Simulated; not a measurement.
# Ge_Ga in GaN (F-43m), charge +1, part 2 of 2

Aim: the structure, spin and electronic states of Ge_Ga in GaN (F-43m) with charge +1. The model is a cell of 54 host atoms with 1 Ga taken out and 1 Ge put in.

Plane-wave PAW DFT, r2SCAN; relaxation and single points of a defect supercell at fixed charge in a uniform background.

So far: The structure; Geometry, r2SCAN.

**3. Levels and charges at this geometry**

Level of this step: plane-wave PAW DFT, r2SCAN; single point of a charged defect supercell on the structure relaxed with r2SCAN; PAW set soft_1.

This run also reports how far each state near the gap is spread.

Input file qp1.point/input.yaml:

```yaml
crystal:
  checkpoint: "../qp1.relax.run"
  host: checkpoint
total_charge: 1
basis:
  ecutwfc: 500
  xc_grid: 2
hamiltonian:
  xc: r2scan
  pseudopotentials: { kind: paw, paw: { folder: soft_1 } }
kpoints:
  mp_grid: { grid: [2, 2, 2], shift: [0.5, 0.5, 0.5] }
scf:
  occupations: { method: fixed }
  max_iter: 100
output:
  forces: true
  eigenvalues: true
  charged_corrections:
    epsilon: 6.0
    static_epsilon: 10.56
    defect_position: [0.333333, 0.666667, 0.666667]
  eigenstates: { localisation: true }
  populations: true
  band_densities: [{ bands: [v1, v1] }, { bands: [c1, c1] }]
  write_density: true
  write_potential: true
  volumetric_format: npy
checkpoint:
  read: "../qp1.relax.run"
  write: "../qp1.point.run"
  compress: false
  write_wavefunctions: false
  write_every: 100000
```

Run with:

```console
$ dft run input.yaml --threads 4 --pin off --max-ram 15073MiB --backend cpu --events-out ev --progress --plain --runs-dir out
```

Numbers of over 12 decimals in the logs are rounded to 6 here.

The log of the run:

```text
[...]
Warning: at least one further symmetry operation maps every atom of the structure, as the run holds it, onto an atom to within 1.38e-5 (fractional), and is not used: to satisfy it, and what else the atoms miss by up to 2.00e-5, twice [...]
crystal.checkpoint: the structure is that of <dir>, a `relax` run, at its step 4: its result, under r2scan at a charge of 1 e; 54 atoms read, 0 with a starting moment; crystal.structure_sha256 for this input is
[...]
Crystal: 54 atoms, lattice volume = 614.353 Å³
Basis set: ecut = 500 eV, 15593 PW (Γ), exchange–correlation on 144×144×144 points (8 copies of the dense FFT grid, shifted against one another)
Bands: 297, of which v1, the nominal top of the filled ones, is band 243 counted from 1 (242 counted from 0)
Symmetry: 1 space group operations
[...]
k-points: 4 of 8 (time reversal used)
[...]
Stability of the state it starts from, as read at its close in the unpolarized treatment: not read negative (Ritz values of 1 − χ₀K, real part plus size of imaginary part, from 1.1 to 1.7, by its mixing steps under no symmetry)
[...]
SCF iter   1: F=—  HF=-113285.081273 eV  |F-HF|=—  |Δ(HF+E_count)|=         —  Δρ=9.05e-7  dr2=5.60e-9  dr2_τ=1.87e-10  ethr=3.64e-12  ⟨swp⟩=3.0  Hψ=2931  notcnv=0
[...]
SCF iter   2: F=-113285.081273 eV  HF=-113285.081273 eV  |F-HF|=1.38e-9  |Δ(HF+E_count)|=   2.49e-9  Δρ=6.24e-7  dr2=2.58e-9  dr2_τ=4.39e-11  ethr=1.15e-12  ⟨swp⟩=6.0  Hψ=5734  notcnv=0
SCF 1 converged in 2 iterations: F = -113285.081273 eV  dr2 = 2.58e-9
[...]
SCF converged after 2 iterations
Free energy (F): -113285.081273 eV
[...]
Internal energy: -113285.081273 eV  (E = F + TS)
E sigma→0 (E₀):  -113285.081273 eV
Fermi energy:    9.395118 eV
[...]
--- Forces (eV/Å), atoms counted from 1 ---
  atom   1  Ga    -0.00041827     0.00012096     0.00003354
  atom   2  N      0.00037107    -0.00062506    -0.00077417
  [... 15 atoms left out ...]
  atom  18  N      0.00201299    -0.00216410    -0.00318963
  [... 6 atoms left out ...]
  atom  25  Ga     0.00038190     0.00074262    -0.00082912
  [... 3 atoms left out ...]
  atom  29  Ga    -0.00043077     0.00009098    -0.00044672
  atom  30  N     -0.00265573     0.00237159    -0.00275997
  [... 2 atoms left out ...]
  atom  33  Ga    -0.00064272    -0.00017861     0.00013134
  atom  34  N     -0.00268603    -0.00297952     0.00204345
  atom  35  Ge    -0.00040515    -0.00076781    -0.00051299
  atom  36  N      0.00265728     0.00278805     0.00276927
  [... 10 atoms left out ...]
  atom  47  Ga    -0.00052802     0.00068781     0.00015496
  [... 3 atoms left out ...]
  atom  51  Ga    -0.00128461     0.00027203     0.00044767
  [... 3 atoms left out ...]
  max |Σ_I F_I| component: 5.00e-3 eV/Å
--- Charged-cell corrections in eV (Makov–Payne, q = +1.000 e, ε = 6.000 of the electrons, 10.560 with the ions) ---
[...]
E_corr1          = +0.407697  (monopole, q²α_M/2εL)
  F Makov-Payne    = n/a  (the rows are of the electrons' constant alone; dft place-levels tells what screens the charge)
[...]
--- Band table (eV) ---
[...]
[... further k-points left out ...]
--- Löwdin populations: 54 sites ---
  site symbol       q [e]
     0     Ga     12.1506
     1      N      5.7975
  [... 15 atoms left out ...]
    17      N      5.7680
  [... 6 atoms left out ...]
    24     Ga     12.1533
  [... 3 atoms left out ...]
    28     Ga     12.1532
    29      N      5.7680
  [... 2 atoms left out ...]
    32     Ga     12.1532
    33      N      5.7680
    34     Ge     12.8218
    35      N      5.7680
  [... 10 atoms left out ...]
    46     Ga     12.1533
  [... 3 atoms left out ...]
    50     Ga     12.1533
  [... 3 atoms left out ...]
  spilling = 0.001698 (of n_electrons = 486.000000)
--- Band densities, each state counted as filled ---
  window                                       electrons  max residual (eV)  cut levels
  bands: [v1, v1]                               2.000000             1.4e-9           1
  bands: [c1, c1]                               2.000000             9.4e-6           0
```

Wall time 53 s (4 threads of Arm Neoverse V1, shared host); peak memory 4.3 GiB; 3.5 min of CPU time.

From eigenstates.tsv, first k-point; energies on the run's zero. The participation number counts the atoms that a state is spread over, of 54; bands count from 0.

```
spin  band  energy (eV)  occupation  participation  largest share on  share
both   237        8.696        2.00           28.9               N38   0.07
both   238        8.710        2.00           30.6                N6   0.05
both   239        8.930        2.00           35.5               N20   0.04
both   240        8.930        2.00           35.5               N38   0.04
both   241        9.395        2.00           32.8                N2   0.05
both   242        9.395        2.00           32.8               N44   0.05
both   243       12.231        0.00           51.8              Ge35   0.03
both   244       13.902        0.00           38.7              Ge35   0.08
both   245       14.034        0.00           46.4              Ge35   0.05
both   246       14.035        0.00           46.4              Ge35   0.05
both   247       14.076        0.00           48.4               N36   0.04
```

Under r2SCAN at the first k-point of a 2×2×2 shifted mesh, the highest filled state is spread over 33 of 54 atoms, and the lowest empty one, 2.84 eV above it, is spread over 52 of 54 atoms.

Löwdin populations of the atoms near the centre, and their excess over far atoms of the same element, which can also hold differences between inequivalent host sites (the log counts sites from 0):

```csv
atom,distance from the centre (Å),electrons,excess
Ge35,0.01,12.822,-
N30,1.88,5.768,-0.028
N34,1.89,5.768,-0.028
N36,1.89,5.768,-0.028
N18,1.89,5.768,-0.028
Ga47,3.19,12.153,0.002
Ga29,3.19,12.153,0.002
Ga51,3.19,12.153,0.002
```

Smooth density of the highest filled band in the ac plane at fractional y = 0.667, through the centre, with atoms of Ga and Ge within 0.45 Å of it.

Values in units of 1e-2 Å⁻³, 13 rows by 16 columns, each cell a mean:
```
0.4 0.1 0.0 0.1 0.0 0.4 0.2 0.0 0.1 0.0 0.3 0.5 0.1 0.0 0.0 0.1
0.2 0.3 0.1 0.0 0.0 0.1 0.3 0.1 0.0 0.0 0.1 0.5 0.5 0.1 0.0 0.0
0.1 0.8 0.7 0.1 0.0 0.1 0.5 0.7 0.2 0.0 0.1 0.6 1.6 0.7 0.1 0.0
0.2 0.1 0.4 0.2 0.1 0.1 0.1 0.5 0.4 0.1 0.4 0.1 0.4 0.7 0.2 0.4
0.9 0.1 0.0 0.0 0.0 0.2 0.0 0.0 0.1 0.0 0.6 0.5 0.0 0.1 0.1 0.3
0.2 0.3 0.1 0.0 0.0 0.1 0.1 0.1 0.0 0.0 0.1 0.3 0.2 0.0 0.0 0.1
0.4 1.5 0.9 0.1 0.0 0.1 0.4 0.7 0.2 0.0 0.1 0.8 1.6 0.5 0.1 0.0
0.1 0.7 1.5 0.5 0.1 0.1 0.1 0.7 0.5 0.1 0.1 0.1 1.1 1.2 0.2 0.2
1.1 0.1 0.2 0.3 0.2 1.1 0.1 0.1 0.1 0.0 0.8 0.4 0.1 0.3 0.2 0.6
0.2 0.1 0.0 0.0 0.0 0.1 0.1 0.0 0.0 0.0 0.1 0.2 0.1 0.0 0.0 0.0
0.4 1.0 0.5 0.1 0.0 0.2 0.6 0.5 0.1 0.0 0.1 0.5 0.8 0.2 0.0 0.1
0.1 1.2 1.7 0.4 0.1 0.1 0.5 1.6 0.7 0.1 0.1 0.3 1.5 1.0 0.2 0.0
0.5 0.1 0.5 0.4 0.2 0.9 0.1 0.4 0.6 0.2 1.1 0.3 0.2 0.5 0.2 0.5
```
Columns run along a (9.5 Å), rows up along c (9.5 Å). Atoms in or near the plane, at fractional coordinates: Ga at (0.00, 0.00), Ga at (0.00, 0.33), Ga at (0.00, 0.67), Ga at (0.33, 0.00), Ga at (0.33, 0.33), Ge at (0.33, 0.67), Ga at (0.67, 0.00), Ga at (0.67, 0.33), Ga at (0.67, 0.67).

Smooth density of the lowest empty band in the ac plane at fractional y = 0.667, through the centre, with atoms of Ga and Ge within 0.45 Å of it.

Ten even steps from '_' (-4.06 × 1e-2 Å⁻³) to '@' (1.78 × 1e-2 Å⁻³), each cell a mean:
```
++################++**%%############****##############
######################%%%%%%########################%%
######################################################
######################################################
####%%@@####%%%%%%####@@%%######%%######%%%%######%%##
######@@@@####@@@@%%##%%@@%%####%%%%######%%######%%%%
########%%####%%%%%%%%################################
==############%%--__##%%##########++==##############++
++**##########@@%%--##@@%%##########++**##############
##############%%@@%%%%@@@@%%##########################
######################################################
######################%%##############################
######%%##############@@@@##############%%############
######%%##############%%%%%%##############%%##########
######################################################
++##############++==##############++==##############++
****##############++**%%%%######%%##++**##############
########################%%%%##########################
######################################################
######################################################
######################%%%%##############%%%%##########
######%%################%%################%%##########
################**####################################
==##############++==##############**++##############++
```
Columns run along a (9.5 Å), rows up along c (9.5 Å). Atoms in or near the plane, at fractional coordinates: Ga at (0.00, 0.00), Ga at (0.00, 0.33), Ga at (0.00, 0.67), Ga at (0.33, 0.00), Ga at (0.33, 0.33), Ge at (0.33, 0.67), Ga at (0.67, 0.00), Ga at (0.67, 0.33), Ga at (0.67, 0.67).

Valence density in the ac plane at fractional y = 0.667, through the centre, with atoms of Ga and Ge within 0.45 Å of it. It is the smooth field of the valence electrons, not physical close to the nuclei.

Values in e/Å³, 13 rows by 16 columns, each cell a mean:
```
10  1  0  0  1 10  3  0  0  0  6  8  1  0  0  2
 0  1  0  0  0  0  1  0  0  0  0  1  0  0  0  0
 0  1  1  0  0  0  1  1  0  0  0  1  1  1  0  0
 5  1  1  1  4 10  1  1  1  1  9  2  1  1  1  7
21  1  0  0  2 23  5  0  0  1 16 13  1  0  0  8
 1  1  0  0  0  1  1  0  0  0  0  1  0  0  0  0
 0  1  1  0  0  0  1  1  0  0  0  1  1  0  0  0
 1  1  1  1  2  2  1  1  1  1  3  1  1  1  1  3
22  1  0  0  4 27  3  0  0  1 21 12  1  0  0 12
 4  1  0  0  0  3  2  0  0  0  1  3  1  0  0  1
 0  1  0  0  0  0  1  0  0  0  0  1  1  0  0  0
 1  1  1  0  1  1  1  1  1  0  1  1  1  1  0  1
16  1  1  0  5 22  2  1  0  1 20  6  1  0  1 13
```
Columns run along a (9.5 Å), rows up along c (9.5 Å). Atoms in or near the plane, at fractional coordinates: Ga at (0.00, 0.00), Ga at (0.00, 0.33), Ga at (0.00, 0.67), Ga at (0.33, 0.00), Ga at (0.33, 0.33), Ge at (0.33, 0.67), Ga at (0.67, 0.00), Ga at (0.67, 0.33), Ga at (0.67, 0.67).

**4. Results**

| Quantity | Value |
| --- | --- |
| charge | +1 |
| total moment | none, the run has no spin polarisation |
| energy gained in the first finished relaxation of this state as set up | 1.82 eV, from the randomly displaced start |
| largest displacement from the ideal sites | 0.06 Å |
| neighbours of Ge35 | N 1.89, N 1.89, N 1.89, N 1.89, Ga 3.19, Ga 3.19, Ga 3.19, Ga 3.19, Ga 3.19, Ga 3.19, Ga 3.19, Ga 3.19, Ga 3.19, Ga 3.19 Å |
| move of Ge35 off its site | 0.00 Å |
| highest filled state at the first k-point | spread over 33 of 54 atoms |
| lowest empty state at the first k-point | 2.84 eV above it, spread over 52 of 54 atoms |

In words: At charge +1 the cell relaxes by 1.82 eV from its start (a figure that depends in part on that start) in its first finished relaxation; after the last one (r2SCAN) atoms stand up to 0.06 Å from the ideal sites; at the first k-point the highest filled state is spread over 33 of 54 atoms and the lowest empty one lies 2.84 eV above it. The energy fell by 1.821 eV from the randomly displaced start; against the sites as typed, N18 ends farthest off, by 0.06 Å, once the mean shift is taken out. Limits: r2SCAN makes the gap too small and tends to spread out bound carriers.

[Logs are printed without paths, hosts, clocks, repeated set-up lines and the standing remarks that a program may print on its own settings, such as how far it seeks lower states.]

[Hosts, paths, dates, database ids (printed as entryN), source tags and the programs' standing remarks are cut or masked in the printed files.]

[A defect's name tells the site on which it was built; relaxed atoms can leave that site.]

[For some hosts the program warned that the k-mesh of the response run may be too coarse for force constants and the static dielectric constant; such warnings are not shown here.]
